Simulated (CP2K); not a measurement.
# Core excitations of 1,2,4-triazole, part 2 of 2

Where do the core excitations of 1,2,4-triazole lie (C K and N K edges), and which settings decide that?

CP2K 2026.2; core excitations of 1,2,4-triazole by linear-response TDDFT with core-valence separation.

So far. Step 2 (Geometry): The optimisation converged. Bond lengths (Å): C1–N2 1.370, C1–N5 1.334, N2–C3 1.330, C3–N4 1.358, N4–N5 1.360, C–H 1.085, N–H 1.015. Step 4 (GW2X correction, C K edge): Against PBEh(45%) in aug-cc-pVDZ, the leading lines move by +5.92 eV (C1, to 288.56) and +5.88 eV (C3, to 288.63).

## 5. N K edge, PBEh(45%), aug-cc-pVDZ

Level of this step: core excitations by linear-response TDDFT with core-valence separation, all-electron GAPW, PBEh(45%) (CP2K).

One atom of each bonding pattern is excited: N2 (bonded to 2 C), N4 (bonded to C, N and H) and N5 (bonded to C and N).

File run.inp:

```
&GLOBAL
  PROJECT mol
  RUN_TYPE ENERGY
  PRINT_LEVEL LOW
  PREFERRED_DIAG_LIBRARY SCALAPACK
&END GLOBAL
&FORCE_EVAL
  &DFT
    BASIS_SET_FILE_NAME EMSL_BASIS_SETS
    POTENTIAL_FILE_NAME POTENTIAL
    AUTO_BASIS RI_XAS MEDIUM
    CHARGE 0
    &MGRID
      CUTOFF 300
      REL_CUTOFF 50
      NGRIDS 5
    &END MGRID
    &QS
      METHOD GAPW
    &END QS
    &POISSON
      PERIODIC NONE
      PSOLVER WAVELET
    &END POISSON
    &SCF
      SCF_GUESS RESTART
      EPS_SCF 1.0E-07
      MAX_SCF 60
    &END SCF
    &XC
      &XC_FUNCTIONAL
        &HYB_GGA_XC_PBEH
          _BETA 0.45
        &END HYB_GGA_XC_PBEH
      &END XC_FUNCTIONAL
      &HF
        FRACTION 0.45
        &MEMORY
          MAX_MEMORY 3000
        &END MEMORY
      &END HF
    &END XC
    &XAS_TDP
      &DONOR_STATES
        DEFINE_EXCITED BY_INDEX
        ATOM_LIST 2 4 5
        STATE_TYPES 1s 1s 1s
        N_SEARCH 5
        LOCALIZE
      &END DONOR_STATES
      TAMM_DANCOFF T
      N_EXCITED 30
      GRID N 150 200
      &KERNEL
        RI_REGION 3
        &XC_FUNCTIONAL
          &HYB_GGA_XC_PBEH
            _BETA 0.45
          &END HYB_GGA_XC_PBEH
        &END XC_FUNCTIONAL
        &EXACT_EXCHANGE
          FRACTION 0.45
        &END EXACT_EXCHANGE
      &END KERNEL
    &END XAS_TDP
    &LOCALIZE
    &END LOCALIZE
  &END DFT
  &SUBSYS
    &CELL
      ABC 12 12 12
      PERIODIC NONE
    &END CELL
    &TOPOLOGY
      &CENTER_COORDINATES
      &END CENTER_COORDINATES
    &END TOPOLOGY
    &COORD
      C     1.246974   -0.016613    0.005885
      N     0.521682    1.145161    0.002307
      C    -0.732169    0.701624   -0.002657
      N    -0.741021   -0.656475   -0.000686
      N     0.529657   -1.141344    0.002978
      H     2.332082   -0.040670    0.011289
      H    -1.631881    1.308339   -0.009049
      H    -1.525323   -1.300021   -0.010067
    &END COORD
    &KIND C
      BASIS_SET aug-cc-pVDZ
      POTENTIAL ALL
    &END KIND
    &KIND N
      BASIS_SET aug-cc-pVDZ
      POTENTIAL ALL
    &END KIND
    &KIND H
      BASIS_SET aug-cc-pVDZ
      POTENTIAL ALL
    &END KIND
  &END SUBSYS
&END FORCE_EVAL
```

On the command line:

```
$ OMP_NUM_THREADS=2 cp2k.psmp -i run.inp -o run.out
```

Numbers of over 12 decimals in the logs are rounded to 6 here.

The log of the run:

```text
 [... SCF ...]
 Total energy:                                              -242.023827
 [...]
  # Start of calculations for donor state of type 1s for atom   4 of kind N
    The following localized MO(s) have been associated with the donor state(s)
    based on the overlap with the components of a minimal STO basis:
                                             Spin   MO index     overlap(sum)
                                                1          1          0.99215
[...]
Mulliken population analysis retricted to the associated MO(s) yields:
                                                  Spin  MO index     charge
                                                     1         3      0.994
    Calculations done:
    First singlet XAS excitation energy (eV):                395.858252
  !===========================================================================!
  !     End of TDDFPT driven X-rays absorption spectroscopy calculations      !
  !===========================================================================!
 ENERGY| Total FORCE_EVAL ( QS ) energy [hartree]           -242.023827
```

Elapsed: 17 s, on 2 threads of Arm Neoverse V2, shared host; peak memory 1.3 GiB; 30 s of CPU time.

142 basis functions. The leading line of an atom is its first one with 35 % of the strongest within 2.5 eV of its lowest line over the strength cut. The first lines with a strength over 0.0015, states within 0.01 eV together:

| atom | energy (eV) | states | strength, one atom |
| --- | --- | --- | --- |
| N2 (bonded to 2 C) | 395.86 | 1 | 0.0508 |
|  | 398.10 | 1 | 0.0030 |
|  | 399.63 | 1 | 0.0020 |
|  | 400.80 | 1 | 0.0016 |
|  | 400.94 | 1 | 0.0029 |
|  | 401.94 | 1 | 0.0035 |
|  | 402.04 | 1 | 0.0174 |
| N4 (bonded to C, N and H) | 398.30 | 1 | 0.0365 |
|  | 400.05 | 1 | 0.0166 |
|  | 402.25 | 1 | 0.0081 |
|  | 402.62 | 1 | 0.0130 |
|  | 402.95 | 1 | 0.0047 |
|  | 403.33 | 1 | 0.0036 |
|  | 403.45 | 1 | 0.0181 |
| N5 (bonded to C and N) | 396.20 | 1 | 0.0511 |
|  | 399.53 | 1 | 0.0080 |
|  | 400.38 | 1 | 0.0155 |
|  | 400.72 | 1 | 0.0097 |
|  | 400.89 | 1 | 0.0059 |
|  | 401.41 | 2 | 0.0047 |
|  | 401.86 | 1 | 0.0087 |

On this uncorrected scale the thresholds (GW2X ionisation energy less its shift, from the run below) lie at N2 400.6, N4 403.1 and N5 401.5 eV; lines above them are discretised continuum.

Broadened with Gaussians of full width 0.5 eV, alike atoms added (oscillator strength per eV; rows of zeros left out):

| E (eV) | sum | N2 | N4 | N5 |
| --- | --- | --- | --- | --- |
| 395.25 | 0.002 | 0.002 | 0.000 | 0.000 |
| 395.50 | 0.024 | 0.023 | 0.000 | 0.000 |
| 395.75 | 0.094 | 0.084 | 0.000 | 0.011 |
| 396.00 | 0.139 | 0.076 | 0.000 | 0.063 |
| 396.25 | 0.110 | 0.018 | 0.000 | 0.093 |
| 396.50 | 0.036 | 0.001 | 0.000 | 0.035 |
| 396.75 | 0.003 | 0.000 | 0.000 | 0.003 |
| 397.75 | 0.004 | 0.001 | 0.002 | 0.000 |
| 398.00 | 0.030 | 0.005 | 0.025 | 0.000 |
| 398.25 | 0.071 | 0.004 | 0.066 | 0.000 |
| 398.50 | 0.046 | 0.001 | 0.045 | 0.000 |
| 398.75 | 0.008 | 0.000 | 0.008 | 0.000 |
| 399.00 | 0.001 | 0.000 | 0.000 | 0.001 |
| 399.25 | 0.007 | 0.001 | 0.000 | 0.006 |
| 399.50 | 0.020 | 0.004 | 0.001 | 0.015 |
| 399.75 | 0.027 | 0.005 | 0.011 | 0.011 |
| 400.00 | 0.042 | 0.002 | 0.030 | 0.010 |
| 400.25 | 0.049 | 0.001 | 0.020 | 0.027 |
| 400.50 | 0.043 | 0.002 | 0.003 | 0.037 |
| 400.75 | 0.040 | 0.007 | 0.000 | 0.033 |
| 401.00 | 0.026 | 0.007 | 0.000 | 0.019 |
| 401.25 | 0.013 | 0.002 | 0.000 | 0.010 |
| 401.50 | 0.015 | 0.002 | 0.000 | 0.012 |
| 401.75 | 0.038 | 0.018 | 0.003 | 0.018 |
| 402.00 | 0.073 | 0.042 | 0.011 | 0.020 |
| 402.25 | 0.080 | 0.042 | 0.022 | 0.016 |
| 402.50 | 0.074 | 0.036 | 0.031 | 0.007 |
| 402.75 | 0.055 | 0.021 | 0.030 | 0.004 |
| 403.00 | 0.039 | 0.012 | 0.021 | 0.006 |
| 403.25 | 0.050 | 0.007 | 0.032 | 0.011 |
| 403.50 | 0.054 | 0.006 | 0.040 | 0.008 |
| 403.75 | 0.038 | 0.008 | 0.027 | 0.003 |
| 404.00 | 0.036 | 0.006 | 0.027 | 0.003 |
| 404.25 | 0.028 | 0.002 | 0.018 | 0.008 |
| 404.50 | 0.032 | 0.001 | 0.013 | 0.018 |
| 404.75 | 0.037 | 0.002 | 0.007 | 0.028 |
| 405.00 | 0.034 | 0.012 | 0.008 | 0.015 |
| 405.25 | 0.058 | 0.031 | 0.023 | 0.004 |
| 405.50 | 0.053 | 0.022 | 0.029 | 0.002 |
| 405.75 | 0.023 | 0.004 | 0.013 | 0.006 |
| 406.00 | 0.025 | 0.003 | 0.006 | 0.016 |
| 406.25 | 0.034 | 0.008 | 0.009 | 0.018 |
| 406.50 | 0.031 | 0.016 | 0.007 | 0.008 |
| 406.75 | 0.032 | 0.027 | 0.003 | 0.002 |

## 6. GW2X correction, N K edge

Changed: GW2X switched on. The orbitals of the earlier run with this functional and basis are copied in, so most of the SCF is skipped.

Changes to run.inp since step 5:

```diff
@@ -64,2 +64,4 @@
       &END KERNEL
+      &GW2X
+      &END GW2X
     &END XAS_TDP
```

The log of the run:

```text
 [... SCF ...]
 Total energy:                                              -242.023827
 [...]
  # Start of calculations for donor state of type 1s for atom   4 of kind N
    The following localized MO(s) have been associated with the donor state(s)
    based on the overlap with the components of a minimal STO basis:
                                             Spin   MO index     overlap(sum)
                                                1          1          0.99215
[...]
4                        0.000033
      Final GW2X shift for this donor MO (eV):   5.080516
    Calculations done:
    First singlet XAS excitation energy (eV):                400.938768
    Ionization potentials for XPS (GW2X):                    405.684942
  !===========================================================================!
  !     End of TDDFPT driven X-rays absorption spectroscopy calculations      !
  !===========================================================================!
 ENERGY| Total FORCE_EVAL ( QS ) energy [hartree]           -240.826301
```

Run time: 18 s. Hardware: 2 threads; peak memory 1.3 GiB; 31 s of CPU time.

The closing ENERGY line (-240.826 Ha) differs from the SCF total energy (-242.024 Ha); it is printed after the GW2X step and isn't used here.

Against PBEh(45%) in aug-cc-pVDZ, the leading lines move by +5.08 eV (N2, to 400.94), +4.88 eV (N4, to 403.18) and +5.04 eV (N5, to 401.24).

| atom | GW2X shift (eV) | core ionisation energy (eV) | leading line (eV) | term value (eV) |
| --- | --- | --- | --- | --- |
| N2 | 5.08 | 405.68 | 400.94 | 4.74 |
| N4 | 4.87 | 407.98 | 403.18 | 4.80 |
| N5 | 5.04 | 406.55 | 401.24 | 5.31 |

## 7. Another functional, C K edge

Changed: functional from PBEh(45%) to PBE.

File run.inp:

```
&GLOBAL
  PROJECT mol
  RUN_TYPE ENERGY
  PRINT_LEVEL LOW
  PREFERRED_DIAG_LIBRARY SCALAPACK
&END GLOBAL
&FORCE_EVAL
  &DFT
    BASIS_SET_FILE_NAME EMSL_BASIS_SETS
    POTENTIAL_FILE_NAME POTENTIAL
    AUTO_BASIS RI_XAS MEDIUM
    CHARGE 0
    &MGRID
      CUTOFF 300
      REL_CUTOFF 50
      NGRIDS 5
    &END MGRID
    &QS
      METHOD GAPW
    &END QS
    &POISSON
      PERIODIC NONE
      PSOLVER WAVELET
    &END POISSON
    &SCF
      SCF_GUESS ATOMIC
      EPS_SCF 1.0E-07
      MAX_SCF 60
    &END SCF
    &XC
      &XC_FUNCTIONAL
        &PBE
        &END PBE
      &END XC_FUNCTIONAL
    &END XC
    &XAS_TDP
      &DONOR_STATES
        DEFINE_EXCITED BY_INDEX
        ATOM_LIST 1 3
        STATE_TYPES 1s 1s
        N_SEARCH 5
        LOCALIZE
      &END DONOR_STATES
      TAMM_DANCOFF T
      N_EXCITED 30
      GRID C 150 200
      &KERNEL
        RI_REGION 3
        &XC_FUNCTIONAL
          &PBE
          &END PBE
        &END XC_FUNCTIONAL
      &END KERNEL
    &END XAS_TDP
    &LOCALIZE
    &END LOCALIZE
  &END DFT
  &SUBSYS
    &CELL
      ABC 12 12 12
      PERIODIC NONE
    &END CELL
    &TOPOLOGY
      &CENTER_COORDINATES
      &END CENTER_COORDINATES
    &END TOPOLOGY
    &COORD
      C     1.246974   -0.016613    0.005885
      N     0.521682    1.145161    0.002307
      C    -0.732169    0.701624   -0.002657
      N    -0.741021   -0.656475   -0.000686
      N     0.529657   -1.141344    0.002978
      H     2.332082   -0.040670    0.011289
      H    -1.631881    1.308339   -0.009049
      H    -1.525323   -1.300021   -0.010067
    &END COORD
    &KIND C
      BASIS_SET aug-cc-pVDZ
      POTENTIAL ALL
    &END KIND
    &KIND N
      BASIS_SET aug-cc-pVDZ
      POTENTIAL ALL
    &END KIND
    &KIND H
      BASIS_SET aug-cc-pVDZ
      POTENTIAL ALL
    &END KIND
  &END SUBSYS
&END FORCE_EVAL
```

The log of the run:

```text
 [... SCF ...]
 Total energy:                                              -242.016762
 [...]
  # Start of calculations for donor state of type 1s for atom   1 of kind C
    The following localized MO(s) have been associated with the donor state(s)
    based on the overlap with the components of a minimal STO basis:
                                             Spin   MO index     overlap(sum)
                                                1          5          0.99924
[...]
Mulliken population analysis retricted to the associated MO(s) yields:
                                                  Spin  MO index     charge
                                                     1         4      1.001
    Calculations done:
    First singlet XAS excitation energy (eV):                270.343648
  !===========================================================================!
  !     End of TDDFPT driven X-rays absorption spectroscopy calculations      !
  !===========================================================================!
 ENERGY| Total FORCE_EVAL ( QS ) energy [hartree]           -242.016762
```

It took 33 s on 2 threads; peak memory 0.99 GiB; 53 s of CPU time.

Against PBEh(45%) in aug-cc-pVDZ, the leading line moves by -12.41 eV, to 270.34 eV; the strength of C3's goes from 0.0598 to 0.0216, so the two may not be the same state. For C1 the rule picks another line of the list in the two runs, so no shift is given. The next line of C3 over the strength cut lies 0.26 eV higher, against 3.09.

## 8. Another basis, C K edge

Changed: basis from aug-cc-pVDZ to 6-31G*.

File run.inp:

```
&GLOBAL
  PROJECT mol
  RUN_TYPE ENERGY
  PRINT_LEVEL LOW
  PREFERRED_DIAG_LIBRARY SCALAPACK
&END GLOBAL
&FORCE_EVAL
  &DFT
    BASIS_SET_FILE_NAME EMSL_BASIS_SETS
    POTENTIAL_FILE_NAME POTENTIAL
    AUTO_BASIS RI_XAS MEDIUM
    CHARGE 0
    &MGRID
      CUTOFF 300
      REL_CUTOFF 50
      NGRIDS 5
    &END MGRID
    &QS
      METHOD GAPW
    &END QS
    &POISSON
      PERIODIC NONE
      PSOLVER WAVELET
    &END POISSON
    &SCF
      SCF_GUESS ATOMIC
      EPS_SCF 1.0E-07
      MAX_SCF 60
    &END SCF
    &XC
      &XC_FUNCTIONAL
        &HYB_GGA_XC_PBEH
          _BETA 0.45
        &END HYB_GGA_XC_PBEH
      &END XC_FUNCTIONAL
      &HF
        FRACTION 0.45
        &MEMORY
          MAX_MEMORY 3000
        &END MEMORY
      &END HF
    &END XC
    &XAS_TDP
      &DONOR_STATES
        DEFINE_EXCITED BY_INDEX
        ATOM_LIST 1 3
        STATE_TYPES 1s 1s
        N_SEARCH 5
        LOCALIZE
      &END DONOR_STATES
      TAMM_DANCOFF T
      N_EXCITED 30
      GRID C 150 200
      &KERNEL
        RI_REGION 3
        &XC_FUNCTIONAL
          &HYB_GGA_XC_PBEH
            _BETA 0.45
          &END HYB_GGA_XC_PBEH
        &END XC_FUNCTIONAL
        &EXACT_EXCHANGE
          FRACTION 0.45
        &END EXACT_EXCHANGE
      &END KERNEL
    &END XAS_TDP
    &LOCALIZE
    &END LOCALIZE
  &END DFT
  &SUBSYS
    &CELL
      ABC 12 12 12
      PERIODIC NONE
    &END CELL
    &TOPOLOGY
      &CENTER_COORDINATES
      &END CENTER_COORDINATES
    &END TOPOLOGY
    &COORD
      C     1.246974   -0.016613    0.005885
      N     0.521682    1.145161    0.002307
      C    -0.732169    0.701624   -0.002657
      N    -0.741021   -0.656475   -0.000686
      N     0.529657   -1.141344    0.002978
      H     2.332082   -0.040670    0.011289
      H    -1.631881    1.308339   -0.009049
      H    -1.525323   -1.300021   -0.010067
    &END COORD
    &KIND C
      BASIS_SET 6-31G*
      POTENTIAL ALL
    &END KIND
    &KIND N
      BASIS_SET 6-31G*
      POTENTIAL ALL
    &END KIND
    &KIND H
      BASIS_SET 6-31G*
      POTENTIAL ALL
    &END KIND
  &END SUBSYS
&END FORCE_EVAL
```

The log of the run:

```text
 [... SCF ...]
 Total energy:                                              -241.980469
 [...]
  # Start of calculations for donor state of type 1s for atom   1 of kind C
    The following localized MO(s) have been associated with the donor state(s)
    based on the overlap with the components of a minimal STO basis:
                                             Spin   MO index     overlap(sum)
                                                1          5          0.99973
[...]
Mulliken population analysis retricted to the associated MO(s) yields:
                                                  Spin  MO index     charge
                                                     1         4      1.001
    Calculations done:
    First singlet XAS excitation energy (eV):                282.794502
  !===========================================================================!
  !     End of TDDFPT driven X-rays absorption spectroscopy calculations      !
  !===========================================================================!
 ENERGY| Total FORCE_EVAL ( QS ) energy [hartree]           -241.980469
```

Elapsed: 27 s, on 2 threads; peak memory 1 GiB.

Against PBEh(45%) in aug-cc-pVDZ, the leading lines move by +0.04 eV (C1, to 282.68) and +0.05 eV (C3, to 282.80). The next line of C1 over the strength cut lies 2.58 eV higher, against 2.50.

| atom | energy (eV) | states | strength, one atom |
| --- | --- | --- | --- |
| C1 (bonded to 2 N and H) | 282.68 | 1 | 0.0571 |
|  | 285.26 | 1 | 0.0034 |
|  | 287.26 | 1 | 0.0239 |
|  | 288.27 | 1 | 0.0082 |
| C3 (bonded to 2 N and H) | 282.80 | 1 | 0.0593 |
|  | 287.25 | 1 | 0.0307 |
|  | 288.14 | 1 | 0.0119 |
|  | 289.58 | 1 | 0.0172 |

## 9. Another basis, N K edge

Changed: basis from aug-cc-pVDZ to aug-pc-1.

Changes to run.inp since step 5:

```diff
@@ -25,3 +25,3 @@
     &SCF
-      SCF_GUESS RESTART
+      SCF_GUESS ATOMIC
       EPS_SCF 1.0E-07
@@ -88,3 +88,3 @@
     &KIND C
-      BASIS_SET aug-cc-pVDZ
+      BASIS_SET aug-pc-1
       POTENTIAL ALL
@@ -92,3 +92,3 @@
     &KIND N
-      BASIS_SET aug-cc-pVDZ
+      BASIS_SET aug-pc-1
       POTENTIAL ALL
@@ -96,3 +96,3 @@
     &KIND H
-      BASIS_SET aug-cc-pVDZ
+      BASIS_SET aug-pc-1
       POTENTIAL ALL
```

The log of the run:

```text
 [... SCF ...]
 Total energy:                                              -241.951625
 [...]
  # Start of calculations for donor state of type 1s for atom   4 of kind N
    The following localized MO(s) have been associated with the donor state(s)
    based on the overlap with the components of a minimal STO basis:
                                             Spin   MO index     overlap(sum)
                                                1          1          0.99260
[...]
Mulliken population analysis retricted to the associated MO(s) yields:
                                                  Spin  MO index     charge
                                                     1         3      0.994
    Calculations done:
    First singlet XAS excitation energy (eV):                395.427872
  !===========================================================================!
  !     End of TDDFPT driven X-rays absorption spectroscopy calculations      !
  !===========================================================================!
 ENERGY| Total FORCE_EVAL ( QS ) energy [hartree]           -241.951625
```

Elapsed: 46 s, on 2 threads; peak memory 1.4 GiB; 79 s of CPU time.

Against PBEh(45%) in aug-cc-pVDZ, the leading lines move by -0.43 eV (N2, to 395.43), -0.42 eV (N4, to 397.88) and -0.45 eV (N5, to 395.75).

| atom | energy (eV) | states | strength, one atom |
| --- | --- | --- | --- |
| N2 (bonded to 2 C) | 395.43 | 1 | 0.0528 |
|  | 397.68 | 1 | 0.0031 |
|  | 399.15 | 1 | 0.0018 |
|  | 400.38 | 1 | 0.0020 |
| N4 (bonded to C, N and H) | 397.88 | 1 | 0.0379 |
|  | 399.63 | 1 | 0.0171 |
|  | 401.56 | 1 | 0.0016 |
|  | 401.76 | 1 | 0.0068 |
| N5 (bonded to C and N) | 395.75 | 1 | 0.0531 |
|  | 399.08 | 1 | 0.0083 |
|  | 399.89 | 1 | 0.0156 |
|  | 400.22 | 1 | 0.0104 |

## 10. The C K edge level by level

| level | exact exchange (%) | C1 (eV) | C3 (eV) |
| --- | --- | --- | --- |
| PBE | 0 | 270.71* | 270.34 |
| PBEh(45%) | 45 | 282.64 | 282.75 |
| PBEh(45%) + GW2X | 45 | 288.56 | 288.63 |

Leading lines; a star marks one with a weaker line over the strength cut below it.

## 11. The N K edge level by level

| level | exact exchange (%) | N2 (eV) | N4 (eV) | N5 (eV) |
| --- | --- | --- | --- | --- |
| PBEh(45%) | 45 | 395.86 | 398.30 | 396.20 |
| PBEh(45%) + GW2X | 45 | 400.94 | 403.18 | 401.24 |

Leading lines.

## 12. Outcome

```yaml
c_1s_ionisation_energy_pbeh_45_gw2x: C1 293.36 and C3 294.10 eV
n_1s_ionisation_energy_pbeh_45_gw2x: N2 405.68, N4 407.98 and N5 406.55 eV
c_k_edge_leading_lines_pbeh_45_gw2x: C1 288.56 eV and C3 288.63 eV
n_k_edge_leading_lines_pbeh_45_gw2x: N2 400.94 eV, N4 403.18 eV and N5 401.24 eV
```

What this shows: At PBEh(45%) + GW2X the leading lines run from C1 (bonded to 2 N and H) to C3 (bonded to 2 N and H) over 0.07 eV. At PBEh(45%) + GW2X the leading lines run from N2 (bonded to 2 C) to N4 (bonded to C, N and H) over 2.24 eV. Lines are vertical, at one geometry, with no vibrational structure. GW2X ionisation energies and lines can be off by 1 to 2 eV either way, and a good line position may hide errors that cancel. These values hold no scalar relativity, about 0.1 eV for C 1s. Rydberg lines, and the discretised continuum above threshold, depend on the basis and the box.

[Banner, clock and machine lines of the logs are left out without a mark of their own.]

[Logs are printed without paths, hosts, clocks, repeated set-up lines and the standing remarks that a program may print on its own settings, such as how far it seeks lower states.]

[Hosts, paths, dates, database ids (printed as entryN), source tags and the programs' standing remarks are cut or masked in the printed files.]
